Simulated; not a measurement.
# Simulated STM of puckered SnTe, 2 layers, AB, part 2 of 3

What would an STM show on puckered SnTe, 2 layers, AB at several biases?

Plane-wave DFT, r2SCAN-D4, built-in PAW (the session's first sound run).

So far. Step 2 (Relaxation): The lattice constant a goes from 4.570 to 4.763 Å.

### Step 3. Band densities for the images

This step: plane-wave DFT, r2SCAN-D4, built-in PAW; Tersoff-Hamann images.

In the Tersoff-Hamann model the current follows the density of the states between the Fermi level and the bias, at the tip's place. That density is a faint tail, so the mesh is dense, empty bands are added and converged tightly, and narrow windows give the spectrum.

The cell differs from the one that the last finished run ended in (c 48.962 → 26.146 Å).

input.yaml

```yaml
crystal:
  lattice:
    - [4.7633430085, 0.0, 0.0]
    - [0.0, 4.4617546281, 0.0]
    - [0.0, 0.0, 26.1458629088]
  atoms:
    - { symbol: Sn, position: [0.037527118, 0.0, 0.3250992339] }
    - { symbol: Te, position: [0.462404539, 0.5, 0.3259772307] }
    - { symbol: Te, position: [0.9622811312, 0.0, 0.4352945575] }
    - { symbol: Sn, position: [0.5377872118, 0.5, 0.4368979214] }
    - { symbol: Sn, position: [0.0377872118, 0.5, 0.5631020786] }
    - { symbol: Te, position: [0.4622811312, 0.0, 0.5647054425] }
    - { symbol: Te, position: [0.962404539, 0.5, 0.6740227693] }
    - { symbol: Sn, position: [0.537527118, 0.0, 0.6749007661] }
kpoints:
  mp_grid: { grid: [14, 14, 1] }
hamiltonian:
  xc: r2scan
  dispersion: d4
scf:
  occupations: { method: fermi_dirac, width: 0.05 }
  convergence: { dr2_threshold: 1.0e-09 }
  n_extra_bands: 15
efield:
  axis: 3
  dipole_correction: true
  ramp_position: 0.97
  ramp_width: 0.06
output:
  band_densities:
    - { e_range: [-0.8, 0] }
    - { e_range: [-2.0, 0] }
    - { e_range: [-3.0, 0] }
    - { e_range: [0, 0.8] }
    - { e_range: [0, 2.0] }
    - { e_range: [0, 3.0] }
    - { e_range: [-3.0, -2.8] }
    - { e_range: [-2.8, -2.6] }
    - { e_range: [-2.6, -2.4] }
    - { e_range: [-2.4, -2.2] }
    - { e_range: [-2.2, -2.0] }
    - { e_range: [-2.0, -1.8] }
    - { e_range: [-1.8, -1.6] }
    - { e_range: [-1.6, -1.4] }
    - { e_range: [-1.4, -1.2] }
    - { e_range: [-1.2, -1.0] }
    - { e_range: [-1.0, -0.8] }
    - { e_range: [-0.8, -0.6] }
    - { e_range: [-0.6, -0.4] }
    - { e_range: [-0.4, -0.2] }
    - { e_range: [-0.2, 0.0] }
    - { e_range: [0.0, 0.2] }
    - { e_range: [0.2, 0.4] }
    - { e_range: [0.4, 0.6] }
    - { e_range: [0.6, 0.8] }
    - { e_range: [0.8, 1.0] }
    - { e_range: [1.0, 1.2] }
    - { e_range: [1.2, 1.4] }
    - { e_range: [1.4, 1.6] }
    - { e_range: [1.6, 1.8] }
    - { e_range: [1.8, 2.0] }
    - { e_range: [2.0, 2.2] }
    - { e_range: [2.2, 2.4] }
    - { e_range: [2.4, 2.6] }
    - { e_range: [2.6, 2.8] }
    - { e_range: [2.8, 3.0] }
  band_residual_tolerance: 0.0001
  dos: { projected: true, e_range: [-5, 4] }
  write_potential: true
  write_density: true
  volumetric_format: npy
```

Run with:

```bash
$ dft run input.yaml --threads 4 --pin off --max-ram 6144MiB --backend cpu --events-out ev --progress --plain --runs-dir out
```

Numbers of over 12 decimals in the logs are rounded to 6 here.

The log of the run:

```text
[...]
Crystal: 8 atoms, lattice volume = 555.675 Å³
Basis set: ecut = 500 eV, 14083 PW (Γ), exchange–correlation on 144×144×768 points (64 copies of the dense FFT grid, shifted against one another)
Bands: 75, of which v1, the nominal top of the filled ones, is band 60 counted from 1 (59 counted from 0)
Symmetry: 2 space group operations
k-points: 64 of 196 (time reversal used)
[...]
SCF iter   1: F=—  HF=-52136.490240 eV  |F-HF|=—  |Δ(HF+E_count)|=         —  Δρ=2.95e-3  dr2=5.86e-2  dr2_τ=7.30e-3  ethr=1.77e-3  p=0.000 e·Å  D=6.22e-14 V/Å  ΔV_dip=-0.00 eV  dr2_dipole=7.32e-9  V_vac-E_F(+/−)=4.05/4.05 eV  ⟨swp⟩=8.9  Hψ=22089  notcnv=0  defer=67
efield: sawtooth ramp at fractional position 0.9700 (set: `efield.ramp_position`, or a place that a band, a saddle search or an elastic batch's reference lends), width 0.0600; the density the first Hamiltonian is built on has a dipole p = 0.000 e·Å; the dipole correction subtracts the counter field D = 6.22e-14 V/Å, which shifts the + side's vacuum level by -0.00 eV against the − side's; the planar-averaged density in the ramp window peaks in size at 1.8e-6 e/Å³
[...]
SCF iter   2: F=—  HF=-52136.528493 eV  |F-HF|=—  |Δ(HF+E_count)|=   3.83e-2  Δρ=1.39e-3  dr2=3.20e-2  dr2_τ=2.48e-4  ethr=4.88e-5  p=0.000 e·Å  D=1.50e-5 V/Å  ΔV_dip=-0.00 eV  dr2_dipole=5.15e-8  V_vac-E_F(+/−)=4.10/4.10 eV  ⟨swp⟩=2.4  Hψ=8745  notcnv=0  defer=379
[...]
SCF iter  12: F=-52136.529998 eV  HF=-52136.529998 eV  |F-HF|=4.37e-11  |Δ(HF+E_count)|=  7.13e-10  Δρ=5.34e-8  dr2=6.86e-11  dr2_τ=7.22e-13  ethr=1.00e-12  p=-0.000 e·Å  D=-4.55e-8 V/Å  ΔV_dip=0.00 eV  dr2_dipole=5.21e-13  V_vac-E_F(+/−)=3.94/3.94 eV  ⟨swp⟩=5.5  Hψ=13403  notcnv=0
SCF 1 converged in 12 iterations: F = -52136.529998 eV  dr2 = 6.86e-11
[...]
NSCF: frozen V_eff on 37 k-points
efield: sawtooth ramp at fractional position 0.9700 (kept from the solve that this one continues, or follows in the run), width 0.0600; the density the first Hamiltonian is built on has a dipole p = -0.000 e·Å; the dipole correction subtracts the counter field D = -4.55e-8 V/Å, which shifts the + side's vacuum level by +0.00 eV against the − side's; the planar-averaged density in the ramp window peaks in size at 1.8e-7 e/Å³
[...]
SCF converged after 12 iterations
[...]
Free energy (F): -52136.529998 eV
[...]
Internal energy: -52136.529995 eV  (E = F + TS)
E sigma→0 (E₀):  -52136.529997 eV
Entropy (-TS):   -0.000003 eV (-0.000 meV/atom)
Fermi energy:    2.122788 eV
Dipole field:    D = 0.000001 V/Å  (p = 0.000002 e·Å, saw-weighted, corrected)
Work function:   Φ+ = 3.9356 eV   Φ− = 3.9357 eV
Levels:          The Fermi level and band energies are counted from a zero that moves with the ramp; work functions are not
[...]
--- Band table (eV; the first three rows and the last of 64) ---
  k-point 0: bands = [... 56 lower, -0.1379, 0.0079, 1.0107, 1.0190, 2.6975, 4.0154, 4.3460, 4.3862, ... 11 higher]
  k-point 1: bands = [... 56 lower, -0.0451, 0.0779, 1.0072, 1.0202, 2.6944, 4.0490, 4.4189, 4.5058, ... 11 higher]
  k-point 2: bands = [... 56 lower, 0.1990, 0.2217, 0.9807, 1.0121, 2.6982, 4.0572, 4.2685, 4.4621, ... 11 higher]
  k-point 63: bands = [... 56 lower, -0.0962, -0.0962, -0.0906, -0.0906, 4.3235, 4.3235, 4.4570, 4.4570, ... 11 higher]
--- Band densities, each state counted as filled ---
  window                                       electrons  max residual (eV)  cut levels
  e_range: [-0.8, 0]                            0.306122             1.1e-6           0
  e_range: [-2, 0]                              6.408163             1.2e-6           0
  e_range: [-3, 0]                             14.163265             1.2e-6           0
  e_range: [0, 0.8]                             0.887755             1.5e-5           0
  e_range: [0, 2]                               7.785714             1.4e-5           0
  e_range: [0, 3]                              15.275510             3.3e-5           0
  e_range: [-3, -2.8]                           1.428571             9.3e-7           0
  e_range: [-2.8, -2.6]                         1.224490             1.0e-6           0
  e_range: [-2.6, -2.4]                         1.612245             1.0e-6           0
  e_range: [-2.4, -2.2]                         1.744898             1.0e-6           0
  e_range: [-2.2, -2]                           1.744898             1.0e-6           0
  e_range: [-2, -1.8]                           0.877551             1.1e-6           0
  e_range: [-1.8, -1.6]                         0.693878             1.1e-6           0
  e_range: [-1.6, -1.4]                         1.091837             1.2e-6           0
  e_range: [-1.4, -1.2]                         1.244898             1.1e-6           0
  e_range: [-1.2, -1]                           1.683673             1.2e-6           0
  e_range: [-1, -0.8]                           0.510204             1.0e-6           0
  e_range: [-0.8, -0.6]                         0.244898             1.1e-6           0
  e_range: [-0.6, -0.4]                         0.061224             8.0e-7           0
  e_range: [-0.4, -0.2]                         0.000000                  -           0
  e_range: [-0.2, 0]                            0.000000                  -           0
  e_range: [0, 0.2]                             0.000000                  -           0
  e_range: [0.2, 0.4]                           0.000000                  -           0
  e_range: [0.4, 0.6]                           0.173469             1.1e-5           0
  e_range: [0.6, 0.8]                           0.714286             1.5e-5           0
  e_range: [0.8, 1]                             1.448980             1.2e-5           0
  e_range: [1, 1.2]                             0.959184             1.6e-5           0
  e_range: [1.2, 1.4]                           0.979592             9.8e-6           0
  e_range: [1.4, 1.6]                           1.367347             1.3e-5           0
  e_range: [1.6, 1.8]                           1.030612             1.1e-5           0
  e_range: [1.8, 2]                             1.112245             1.4e-5           0
  e_range: [2, 2.2]                             1.193878             1.6e-5           0
  e_range: [2.2, 2.4]                           1.612245             1.7e-5           0
  e_range: [2.4, 2.6]                           2.030612             1.2e-5           0
  e_range: [2.6, 2.8]                           1.438776             3.1e-5           0
  e_range: [2.8, 3]                             1.214286             3.3e-5           0
```

It took 4.5 min on 4 threads of Arm Neoverse V2, shared host; peak memory 4.4 GiB.

This step gave:

- dipole along the normal: 1.65e-6 e·Å
- decay constant at -0.8 V: 1.268 Å⁻¹
- decay constant at -2 V: 1.355 Å⁻¹
- decay constant at -3 V: 1.400 Å⁻¹
- decay constant at +0.8 V: 0.9249 Å⁻¹
- decay constant at +2 V: 0.9002 Å⁻¹

Tip height over the top atom over a1 and a2. Constant current at the density 2.795e-04 e/Å^3, sample bias +0.8 V.

Ten even steps from '_' (2.70 Å) to '@' (3.27 Å):
```
::::::--==++##%%@@@@@@@@@@%%##**++--
::::::--==++**##%%@@@@@@@@%%##**++--
::....::--==**##%%%%%%%%%%####++==--
::....::--==++**####%%%%####**++==--
........::--==++****######**++==--::
....____..::--==++++******++++==--::
..________..::--====++++++++====--::
..__________..::--============----::
..__________..::----==========----::
..__________..::--============----::
..________..::--====++++++++====--::
....____..::--==++++******++++==--::
........::--==++****######**++==--::
::....::--==++**####%%%%####**++==--
::....::--==**##%%%%%%%%%%####++==--
::::::--==++**##%%@@@@@@@@%%##**++--
::::::--==++##%%@@@@@@@@@@%%##**++--
::::::--==**##%%@@@@@@@@@@%%##**++==
```
Columns: a1 from 0 to 0.944; rows upwards: a2 from 0 to 0.944.

Tip height over the top atom over a1 and a2. Constant current at the density 8.177e-05 e/Å^3, sample bias +2 V.

Ten even steps from '_' (4.41 Å) to '@' (4.62 Å):
```
______..--==**##%%@@@@@@@@##**==--..
______..::==**##%%@@@@@@%%##**==--..
______..::==++**##%%%%%%%%##**==--..
______..::--==**####%%%%##**++==::..
________..::==++**########**++==::..
________..::--==++********++==--::..
__________..::--==++++++++++==--::..
..________..::--====++++++++==--::..
..________..::--====++++++++==--::..
..________..::--====++++++++==--::..
__________..::--==++++++++++==--::..
________..::--==++********++==--::..
________..::==++**########**++==::..
______..::--==**####%%%%##**++==::..
______..::==++**##%%%%%%%%##**==--..
______..::==**##%%@@@@@@%%##**==--..
______..--==**##%%@@@@@@@@##**==--..
______..--==**##@@@@@@@@@@%%**==--..
```
Columns: a1 from 0 to 0.944; rows upwards: a2 from 0 to 0.944.

Tip height over the top atom over a1 and a2. Constant current at the density 1.515e-07 e/Å^3, sample bias -0.8 V.

Ten even steps from '_' (3.74 Å) to '@' (4.86 Å):
```
--::--==++##%%%%@@@@@@@@@@@@%%##**++
--::::==++**##%%@@@@@@@@@@%%%%##**++
--::::--++**##%%%%@@@@@@@@%%%%##**==
--::::::==++**##%%%%%%%%%%%%##**++==
--::..::--==**####%%%%%%%%####**++==
--::....::--++****##########**++++==
--::..__..::==++****####******++====
--::..____..--==++**********++++==--
--::..______::==++++********++++==--
--::..____..--==++**********++++==--
--::..__..::==++****####******++====
--::....::--++****##########**++++==
--::..::--==**####%%%%%%%%####**++==
--::::::==++**##%%%%%%%%%%%%##**++==
--::::--++**##%%%%@@@@@@@@%%%%##**==
--::::==++**##%%@@@@@@@@@@%%%%##**++
--::--==++##%%%%@@@@@@@@@@@@%%##**++
--::--==**##%%@@@@@@@@@@@@@@%%##**++
```
Columns: a1 from 0 to 0.944; rows upwards: a2 from 0 to 0.944.

Tip height over the top atom over a1 and a2. Constant current at the density 5.137e-06 e/Å^3, sample bias -3 V.

Ten even steps from '0' (4.31 Å) to '9' (4.65 Å):
```
111235678887654321
222335667777654432
433344566666655444
554444455555555555
765544334444556677
877543322234456788
987653211123467889
998653200012467899
998753200012467899
998653200012467899
987653211123467889
877543322234456788
765544334444556677
554444455555555555
433344566666655444
222335667777654432
111235678887654321
111235678887654321
```
Columns: a1 from 0 to 0.944; rows upwards: a2 from 0 to 0.944.

Density over a1 and a2. Constant height 4.5 Å over the top atom, sample bias +0.8 V.

Ten even steps from '_' (1.50 × 1e-5 e/Å³) to '@' (2.24 × 1e-5 e/Å³):
```
::::::::--==**##%%@@@@@@@@%%##++==--
::::::::--==++**%%%%@@@@%%##**++==--
::....::::--++**##%%%%%%####**==--::
........::--==++**########**++==--::
....__....::--==++********++==--::..
..______....::--==++++++++====--::..
__________..::::--==========--::....
__________....::----======----::....
____________..::------==------::....
__________....::----======----::....
__________..::::--==========--::....
..______....::--==++++++++====--::..
....__....::--==++********++==--::..
........::--==++**########**++==--::
::....::::--++**##%%%%%%####**==--::
::::::::--==++**%%%%@@@@%%##**++==--
::::::::--==**##%%@@@@@@@@%%##++==--
::::::::--==**##%%@@@@@@@@%%##++==--
```
Columns: a1 from 0 to 0.944; rows upwards: a2 from 0 to 0.944.

The local density of states 4 A over the top atom by energy, zero at the Fermi level of the run, which the smearing sets inside the gap; values in e/(Å³ eV):

```
energy (eV)  mean over the cell  over Sn (atom 8)  over Te (atom 7)
      -2.90              9.8e-6            8.8e-6            1.6e-5
      -2.70              8.9e-6            9.6e-6            1.3e-5
      -2.50              8.4e-6            1.1e-5            1.1e-5
      -2.30              1.1e-5            1.1e-5            2.0e-5
      -2.10              1.3e-5            1.2e-5            3.3e-5
      -1.90              7.5e-6            1.2e-5            1.1e-5
      -1.70              5.7e-6            9.6e-6            8.2e-6
      -1.50              8.8e-6            1.3e-5            1.5e-5
      -1.30              8.3e-6            2.0e-5            1.1e-5
      -1.10              1.6e-5            2.4e-5            3.2e-5
      -0.90              3.4e-6            8.4e-6            3.8e-6
      -0.70              2.1e-6            6.8e-6            8.2e-7
      -0.50              5.7e-7            1.7e-6            3.1e-7
      -0.30                   0                 0                 0
      -0.10                   0                 0                 0
       0.10                   0                 0                 0
       0.30                   0                 0                 0
       0.50              7.2e-5            9.7e-5            5.9e-5
       0.70              1.6e-4            2.1e-4            1.4e-4
       0.90              1.6e-4            2.1e-4            1.4e-4
       1.10              7.3e-5            8.6e-5            6.6e-5
       1.30              5.9e-5            7.5e-5            5.4e-5
       1.50              1.0e-4            1.4e-4            1.1e-4
       1.70              1.1e-4            1.7e-4            9.1e-5
       1.90              2.8e-4            3.6e-4            2.6e-4
       2.10              3.5e-4            5.5e-4            2.8e-4
       2.30              7.1e-4           0.00110            4.9e-4
       2.50              6.0e-4           0.00104            3.7e-4
       2.70              3.5e-4            4.9e-4            3.1e-4
       2.90              2.9e-4            3.5e-4            3.3e-4
```

States from -2 to 0 eV. The planar mean of the window's density by height over the top atom:

```
height over the top atom (Å)  planar mean of the window's density (e/Å³)
                        1.50                                     0.00905
                        1.75                                     0.00490
                        2.00                                     0.00255
                        2.25                                     0.00130
                        2.50                                      6.5e-4
                        2.75                                      3.3e-4
                        3.00                                      1.6e-4
                        3.25                                      8.2e-5
                        3.50                                      4.1e-5
                        3.75                                      2.1e-5
                        4.00                                      1.0e-5
                        4.25                                      5.3e-6
                        4.50                                      2.7e-6
                        4.75                                      1.4e-6
                        5.00                                      7.3e-7
                        5.25                                      3.8e-7
                        5.50                                      2.0e-7
                        5.75                                      1.0e-7
                        6.00                                      5.5e-8
                        6.25                                      2.9e-8
                        6.50                                      1.5e-8
                        6.75                                      8.1e-9
                        7.00                                      4.4e-9
```

Projected DOS per atom over height of the atomic layer and energy from the Fermi level. Layers: SnTe SnTe SnTe SnTe from below.

Values in states/eV, 22 rows by 4 columns, each cell a mean:
```
0.58 0.61 0.61 0.58
0.61 0.62 0.62 0.61
0.64 0.72 0.72 0.64
1.00 0.93 0.93 1.00
0.79 0.72 0.72 0.79
0.75 0.70 0.70 0.75
0.73 0.57 0.57 0.73
0.58 0.72 0.72 0.58
0.13 0.14 0.14 0.13
0.00 0.00 0.00 0.00
0.00 0.00 0.00 0.00
0.17 0.12 0.12 0.17
0.88 0.84 0.84 0.88
0.63 0.65 0.65 0.63
0.68 0.65 0.65 0.68
1.09 1.08 1.08 1.09
0.87 0.75 0.75 0.87
0.83 0.70 0.70 0.83
0.84 0.83 0.83 0.84
0.61 0.73 0.73 0.61
0.42 0.51 0.51 0.42
0.29 0.38 0.38 0.29
```
Columns: height of the atomic layer (Å) from 8.51 to 17.6 (not evenly spaced); rows upwards: energy from the Fermi level (eV) from -4.97 to 3.92.

Band density in the ca plane at fractional y = 0.000, with atoms of Sn and Te within 0.2 Å of it.

Ten even steps from '0' (-6.06 × 1e-3 Å⁻³) to '9' (7.22 × 1e-3 Å⁻³), each cell a mean:
```
44444444444444444568964565545555444444445444
44444444444444444556887765556766654444555554
44444444444444444455666655568999754445566555
44444444444444444444555544557887654455788755
44444444444444444444444444455666544456898765
44444444444444444444444444445555444455666655
44444444444444444444444444444544444444555444
44444444444444444444444444445554444445555555
44444444444444444444554444455555544456788865
44444444444444444455555544456676554456899865
44444444444444444556765555556898754445677655
44444444444444444567742455556777754444555554
44444444444444444568830255545555554444455544
```
Columns run along c (16.0 Å, from fractional 0.02 to 0.63 of the cell), rows up along a (4.8 Å). Atoms in or near the plane, at fractional coordinates: Sn at (0.33, 0.04), Te at (0.44, 0.96), Te at (0.56, 0.46).

Band density in the ca plane at fractional y = 0.000, with atoms of Sn and Te within 0.2 Å of it.

Ten even steps from '0' (-0.05 Å⁻³) to '9' (0.10 Å⁻³), each cell a mean:
```
33333333333333333458963444466555785433333333
33333333333333333346998644467656875333333333
33333333333333333345676543457877754334444444
33333333333333333333444433345666543345666654
33333333333333333333333333334444333457887765
33333333333333333333333333333333333468755665
33333333333333333333333333333333333478555565
33333333333333333333333333333333333468655665
33333333333333333333333333334444333457767764
33333333333333333333444333445555443345677754
33333333333333333345554434456777754334455543
33333333333333333357742444567667874333344433
33333333333333333458820344566555885433333333
```
Columns run along c (16.0 Å, from fractional 0.02 to 0.63 of the cell), rows up along a (4.8 Å). Atoms in or near the plane, at fractional coordinates: Sn at (0.33, 0.04), Te at (0.44, 0.96), Te at (0.56, 0.46).

Band density in the ca plane at fractional y = 0.000, with atoms of Sn and Te within 0.2 Å of it.

Ten even steps from '0' (-0.02 Å⁻³) to '9' (0.20 Å⁻³), each cell a mean:
```
00000000000000111135742234576554884211111111
00000000000000111124665433467545863111111111
00000000000000011112444322357777642112333221
00000000000000011111222211234665321124666432
00000000000000001111111111122333211247987654
00000000000000001111111111111221111369844676
00000000000000001111111111111111111369545586
00000000000000001111111111111111111368544676
00000000000000001111112111112222211246766774
00000000000000011112222212223444321124677643
00000000000000011123432222345678742112344432
00000000000000111135521223467668963111222211
00000000000000111136610223576444984211111111
```
Columns run along c (16.0 Å, from fractional 0.02 to 0.63 of the cell), rows up along a (4.8 Å). Atoms in or near the plane, at fractional coordinates: Sn at (0.33, 0.04), Te at (0.44, 0.96), Te at (0.56, 0.46).

Over the biases and setpoints the corrugation runs from 0.21 to 1.8 Å.

(Part 2 of 3 ends here.)

[Logs are printed without paths, hosts, clocks, repeated set-up lines and the standing remarks that a program may print on its own settings, such as how far it seeks lower states.]

[Hosts, paths, dates, database ids (printed as entryN), source tags and the programs' standing remarks are cut or masked in the printed files.]
